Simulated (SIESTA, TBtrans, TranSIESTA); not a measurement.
# Green-function transport: 5 In atoms in a B chain, part 6 of 6

Wanted: T(E) and the current-voltage curve of 5 In atoms in a B chain. The current runs along the third cell vector; the first and last atoms are layers of the leads.

SIESTA 5.4.2, TranSIESTA 5.4.2 and TBtrans 5.4.2; LDA, numerical atomic orbitals (DZP), PseudoDojo norm-conserving files converted to PSML; Green functions with half-infinite leads (the session's first sound run).

So far. Step 12 (The open system under bias, bias 1 V): The open region is not held to a fixed charge; it ends 0.11 electron under neutrality, which is much: levels can be shifted. The potential overshoots the leads' levels inside the junction. Step 13 (Transmission and current under bias, bias 1 V): The current is 62.9 μA for both spins, so I/V is 0.812 G0. TBtrans prints one spin, half of that. It rests on the potential of the step before, which overshoots the leads' levels, so it shares that doubt.

### 14. The series together

Results by setting:

| bias (V) | current (A, both spins) |
| --- | --- |
| 0.2 | 1.78e-5 |
| 0.4 | 2.80e-5 |
| 0.6 | 3.74e-5 |
| 0.8 | 5.04e-5 |
| 1 | 6.29e-5 |

The runs together. The transmission by energy, zero at the mean Fermi level:

| energy (eV) | 0.2 | 0.4 | 0.6 | 0.8 | 1 |
| --- | --- | --- | --- | --- | --- |
| -2.000 | 0 | 0 | 0 | 0 | 0 |
| -1.800 | 0 | 0 | 0 | 0 | 0 |
| -1.600 | 0 | 0 | 0 | 0 | 0 |
| -1.400 | 0 | 0 | 0 | 0 | 0 |
| -1.200 | 0 | 0 | 0 | 0 | 0 |
| -1.000 | 0 | 0 | 0 | 0 | 0 |
| -0.800 | 1.8e-5 | 0 | 0 | 0 | 0 |
| -0.600 | 3.0e-4 | 3.7e-4 | 4.7e-4 | 0 | 0 |
| -0.400 | 0.00281 | 0.00374 | 0.00695 | 0.0171 | 0.0302 |
| -0.200 | 0.0378 | 0.0531 | 0.121 | 0.399 | 0.637 |
| 0.000 | 1.74 | 1.92 | 1.58 | 0.992 | 0.866 |
| 0.025 | 1.97 | 1.85 | 1.30 | 0.877 | 0.783 |
| 0.200 | 0.749 | 0.784 | 0.767 | 0.793 | 0.768 |
| 0.400 | 1.05 | 1.16 | 1.30 | 1.49 | 1.46 |
| 0.525 | 1.66 | 1.76 | 1.83 | 1.81 | 1.74 |
| 0.575 | 1.88 | 1.93 | 1.91 | 1.77 | 1.70 |
| 0.600 | 1.95 | 1.96 | 1.91 | 1.73 | 1.65 |
| 0.625 | 1.99 | 1.97 | 1.88 | 1.68 | 1.60 |
| 0.650 | 1.99 | 1.95 | 1.84 | 1.62 | 1.55 |
| 0.800 | 1.63 | 1.59 | 1.51 | 1.37 | 1.34 |
| 1.000 | 1.34 | 1.36 | 1.40 | 1.39 | 1.40 |
| 1.200 | 1.48 | 1.53 | 1.64 | 1.70 | 1.73 |
| 1.400 | 1.83 | 1.87 | 1.93 | 1.94 | 1.93 |
| 1.450 | 1.90 | 1.93 | 1.96 | 1.94 | 1.92 |
| 1.500 | 1.96 | 1.97 | 1.97 | 1.93 | 1.90 |
| 1.575 | 2.00 | 1.99 | 1.96 | 1.89 | 1.85 |
| 1.600 | 2.00 | 1.99 | 1.95 | 1.88 | 1.84 |
| 1.800 | 1.92 | 1.91 | 1.85 | 1.80 | 1.76 |
| 2.000 | 1.88 | 1.88 | 1.86 | 1.85 | 1.84 |

### 15. Current against voltage, case first run

This step: LDA, numerical atomic orbitals (DZP), PseudoDojo norm-conserving files converted to PSML; open system by non-equilibrium Green functions (SIESTA post-processed).

The currents of all voltages are gathered, beside the estimate that a fixed zero-bias T(E) would give.

Current through one cell, both spins against bias:

| bias (V) | self-consistent (μA) | from the zero-bias transmission (μA) |
| --- | --- | --- |
| 0.000 | 0 | 0 |
| 0.200 | 17.8 | 17.3 |
| 0.400 | 28.0 | 25.5 |
| 0.600 | 37.4 | 31.3 |
| 0.800 | 50.4 | 37.9 |
| 1.000 | 62.9 | 47.3 |

### 16. Self-consistent junction, 0 V: eta = 1e-05 and xc = "revPBE"

This step: revPBE, numerical atomic orbitals (DZP), PseudoDojo norm-conserving files converted to PSML; open system by non-equilibrium Green functions (TranSIESTA 5.4.2).

Changed here: eta 1.00e-5 eV, functional revPBE. The broadening keeps the self-energies finite; too much of it smears T(E). The pseudopotentials stay those of the first functional, a mismatch that the program tolerates.

The input, DEV.fdf:

```
SystemLabel DEV
NumberOfAtoms 19
NumberOfSpecies 2
%block ChemicalSpeciesLabel
  1 5 B
  2 49 In
%endblock ChemicalSpeciesLabel
LatticeConstant 1.0 Ang
%block LatticeVectors
  9.000000 0.000000 0.000000
  0.000000 9.000000 0.000000
  0.000000 0.000000 36.403200
%endblock LatticeVectors
AtomicCoordinatesFormat Ang
%block AtomicCoordinatesAndAtomicSpecies
  4.500000 4.500000 0.775000 1
  4.500000 4.500000 2.325000 1
  4.500000 4.500000 3.875000 1
  4.500000 4.500000 5.425000 1
  4.500000 4.500000 6.975000 1
  4.500000 4.500000 8.525000 1
  4.500000 4.500000 10.075000 1
  4.500000 4.500000 12.301600 2
  4.500000 4.500000 15.251600 2
  4.500000 4.500000 18.201600 2
  4.500000 4.500000 21.151600 2
  4.500000 4.500000 24.101600 2
  4.500000 4.500000 26.328200 1
  4.500000 4.500000 27.878200 1
  4.500000 4.500000 29.428200 1
  4.500000 4.500000 30.978200 1
  4.500000 4.500000 32.528200 1
  4.500000 4.500000 34.078200 1
  4.500000 4.500000 35.628200 1
%endblock AtomicCoordinatesAndAtomicSpecies
XC.Functional GGA
XC.Authors revPBE
PAO.BasisSize DZP
PAO.EnergyShift 0.01 Ry
PAO.SplitNorm 0.15
Mesh.Cutoff 250 Ry
ElectronicTemperature 300 K
Spin non-polarized
MaxSCFIterations 200
SCF.MustConverge true
SCF.DM.Tolerance 0.002
SCF.H.Tolerance 0.03 eV
TS.SCF.DM.Tolerance 0.0001
TS.SCF.H.Tolerance 2.205e-04 Ry
SCF.Mixer.Method Pulay
SCF.Mixer.Weight 0.1
SCF.Mixer.History 10
WriteMullikenPop 1
%block kgrid.MonkhorstPack
  1 0 0 0.0
  0 1 0 0.0
  0 0 5 0.0
%endblock kgrid.MonkhorstPack
%block TS.Elecs
  Left
  Right
%endblock TS.Elecs
%block TS.Elec.Left
  HS ELEC.TSHS
  DM-init bulk
  chemical-potential Left
  semi-inf-direction -A3
  electrode-position 1
  bulk true
  Eta 1e-05 eV
  Out-of-core true
  tbt.Out-of-core false
%endblock TS.Elec.Left
%block TS.Elec.Right
  HS ELEC.TSHS
  DM-init bulk
  chemical-potential Right
  semi-inf-direction +A3
  electrode-position end -1
  bulk true
  Eta 1e-05 eV
  Out-of-core true
  tbt.Out-of-core false
%endblock TS.Elec.Right
%block TS.ChemPots
  Left
  Right
%endblock TS.ChemPots
%block TS.ChemPot.Left
  mu V/2
  contour.eq
    begin
      C-Left
      T-Left
    end
%endblock TS.ChemPot.Left
%block TS.Contour.C-Left
  part circle
  from -40.0 eV + V/2 to -10 kT + V/2
  points 25
  method g-legendre
%endblock TS.Contour.C-Left
%block TS.Contour.T-Left
  part tail
  from prev to inf
  points 10
  method g-fermi
%endblock TS.Contour.T-Left
%block TS.ChemPot.Right
  mu -V/2
  contour.eq
    begin
      C-Right
      T-Right
    end
%endblock TS.ChemPot.Right
%block TS.Contour.C-Right
  part circle
  from -40.0 eV - V/2 to -10 kT - V/2
  points 25
  method g-legendre
%endblock TS.Contour.C-Right
%block TS.Contour.T-Right
  part tail
  from prev to inf
  points 10
  method g-fermi
%endblock TS.Contour.T-Right
TS.Elecs.Neglect.Principal true
TS.Contours.Eq.Pole 2.5 eV
%block TS.Contours.nEq
  neq
%endblock TS.Contours.nEq
%block TS.Contour.nEq.neq
  part line
  from -|V|/2 - 5 kT to |V|/2 + 5 kT
  delta 0.02 eV
  method mid-rule
%endblock TS.Contour.nEq.neq
SaveElectrostaticPotential true
DM.UseSaveDM true
SolutionMethod transiesta
TS.Voltage 0 eV
TS.SCF.dQ.Converge false
TS.Contours.nEq.Eta 0.005 eV
```

Command:

```sh
$ OMP_NUM_THREADS=1 mpirun -n 4 siesta DEV.fdf > main.v0.scf0.out
```

Output:

```text
[...]
initatomlists: Number of atoms, orbitals, and projectors:     19   272   202
siesta: k-grid: Number of k-points = 3
ts: Voltage                                         =    0.0000 Volts
Attempting to read DM, EDM from TSDE file... Failed...
Attempting to read DM from file... Failed...
InitMesh: MESH = 90 x 90 x 360 = 2916000
[...]
iscf     Eharris(eV)        E_KS(eV)     FreeEng(eV)     dDmax    Ef(eV) dHmax(eV)
[...]
ts-scf:   15   -10663.215903   -10663.212544   -10663.212544  0.005270 -5.388511  0.074099
[...]
ts-q:    75.381    13.673     1.420    13.673     1.420 -0.106E+00
ts-scf:   18   -10663.206784   -10663.209065   -10663.209065  0.000075 -5.388511  0.002489
[...]
SCF Convergence by DM+H criterion
max |DM_out - DM_in|         :     0.0000753051
max |H_out - H_in|      (eV) :     0.0024891942
     Q(TS) - Q(dev)          :    -0.1062341255
SCF cycle converged after 18 iterations
Total charge                  [Q]  :    106.89377
Excess charge                [dQ]  : -1.06234E-01
siesta:         Total =  -10139.296122
siesta:         Fermi =      -5.388511
dhscf: Vacuum level (max, mean) =   -0.138304   -0.722312 eV
Job completed
```

The job ended after 68 s (4 MPI ranks of Arm Neoverse N1, shared host; peak memory 1.2 GiB).

This step gave:

```
excess charge of the open region : -0.106 e
```

The open region is not held to a fixed charge; it ends 0.11 electron under neutrality, which is much: levels can be shifted.

### 17. Transmission at zero bias: eta = 1e-05 and xc = "revPBE"

This step: revPBE, numerical atomic orbitals (DZP), PseudoDojo norm-conserving files converted to PSML; open system by non-equilibrium Green functions (TBtrans 5.4.2).

The input, TBT.fdf:

```
TS.Voltage 0 eV
%block TBT.k
  1 0 0 0.0
  0 1 0 0.0
  0 0 1 0.0
%endblock TBT.k
%block TBT.Contour.line
  from -2.0125 eV to 2.0125 eV
  delta 0.025 eV
  method mid-rule
%endblock TBT.Contour.line
TBT.T.Bulk true
TBT.DOS.Gf true
TBT.T.Eig 3
TBT.Elecs.Eta 1e-05 eV
TBT.DOS.A true
TBT.Current.Orb true
%include DEV.fdf
```

Command:

```sh
$ OMP_NUM_THREADS=1 mpirun -n 4 tbtrans TBT.fdf > main.v0.tbt0.out
```

Output:

```text
[set-up: chosen lines alone; mixer, timer, moment and ruler lines and repeats of a warning are left out throughout]
                           *  WELCOME TO TBtrans  *
reinit: Reading from file TBT.fdf
reinit: System Label: DEV
tbt: Number of transport k-points = 1
tbt: Electronic temperature (reference)             =  300.0000 K
tbt: No applied bias
tbt:           >> Electrodes <<
tbt: >> Left
tbt:   Chemical shift                               =    0.000000 eV
tbt:   Electronic temperature                       =  300.000000 K
[...]
tbt:   Electronic temperature                       =  300.000000 K
tbt:   Electrode self-energy imaginary Eta          =  0.1000E-04 eV
ts:              >> TBtrans contour <<
 Left principal cell is perfect!
 Right principal cell is perfect!
Region (9): [A]-device
  [ 6 -- 14 ]
  [ 1 -- 5 ]
  [ 6 -- 8 ]
  [ 15 -- 19 ]
  [ 12 -- 14 ]
Region (4): [TRI] device region
tbt: [memory] sum of electrode and sparse: 1.241 MB
tbt: Estimated file size of DEV.TBT.nc: 7.256 MB
[...]
Currents (ensure entire Fermi function window):
Left -> Right, V [V] / I [A]:  0.00000     V /  0.00000     A
Left -> Right, V [V] / P [W]:  0.00000     V /  0.00000     W
```

It took 3 s on 4 MPI ranks; peak memory 0.2 GiB.

This step gave:

```
transmission at the Fermi level : 1.735
open channels of the lead       : 2.000
conductance                     : 1.351 G₀
thermopower                     : -40.70 μV/K
```

One spin; set to 0 where a lead has no channel. Transmission against energy, zero at the Fermi level:

energy (eV), transmission and a bar:
```
   -2.000       0.00 
   -1.800       0.00 
   -1.600       0.00 
   -1.400       0.00 
   -1.200       0.00 
   -1.000       0.00 
   -0.800       0.00 
   -0.600       0.00 
   -0.400       0.00 
   -0.200       0.03 
    0.000       1.73 ##########################
    0.025       2.00 ##############################
    0.200       0.65 ##########
    0.400       0.92 ##############
    0.600       1.93 #############################
    0.650       2.00 ##############################
    0.800       1.59 ########################
    1.000       1.24 ###################
    1.200       1.37 #####################
    1.400       1.77 ###########################
    1.600       2.00 ##############################
    1.800       1.89 ############################
    2.000       1.80 ###########################
```

The conductance is 1.35 G0, 0.63 % under that of the case first run. That is a thermal mean; T at the Fermi level itself gives 1.73 G0. The largest eigenchannels at the Fermi level pass 0.87 and 0.87.

### 18. Current against voltage, case eta 1.00e-5 eV, functional revPBE

This step: revPBE, numerical atomic orbitals (DZP), PseudoDojo norm-conserving files converted to PSML; open system by non-equilibrium Green functions (SIESTA post-processed).

The current through one cell, both spins by bias:

| bias (V) | self-consistent (μA) | from the zero-bias transmission (μA) |
| --- | --- | --- |
| 0.000 | 0 | 0 |
| 0.200 | 17.6 | 17.1 |
| 0.400 | 27.9 | 24.9 |

### 19. Summary of results

```
conductance, first run                              : 1.36 G₀
conductance, eta 1.00e-5 eV, functional revPBE      : 1.35 G₀
current at 1 V, first run                           : 62.9 μA
current at 0.4 V, eta 1.00e-5 eV, functional revPBE : 27.9 μA
```

The junction conducts 1.36 G0 at zero bias and carries 62.9 μA at 1 V. In the case first run the junction passes 68 % of what the lead's channels allow. At 1 V the self-consistent current is 1.3 times what the zero-bias transmission gives. Under bias the potential overshoots the leads' levels inside the junction. The geometry stands as built, unrelaxed; at zero bias the first case bears forces up to 1.0 eV/Å on atoms away from the electrode layers. The open region's charge is off by over 0.1 electron in 4 of the runs shown, so levels there can be shifted. In the first case T(E) lies between 0.34 and 2.0 within 0.08 eV of the Fermi level, so small shifts of the levels move the conductance much. The leads are evenly spaced chains of single atoms, an idealisation: real ones can dimerise or buckle, and some carry moments. Of the session's 22 records, 6 are not shown: repeated electrode runs and relaxations, cycles of the same form as earlier ones, some side tests of settings, or summaries that rest on unsound runs.

[Logs are printed without paths, hosts, clocks, repeated set-up lines and the standing remarks that a program may print on its own settings, such as how far it seeks lower states.]

[Hosts, paths, dates, database ids (printed as entryN), source tags and the programs' standing remarks are cut or masked in the printed files.]

[The hand estimate by Mott's formula is printed only where it lies within 25 % of the full integral.]
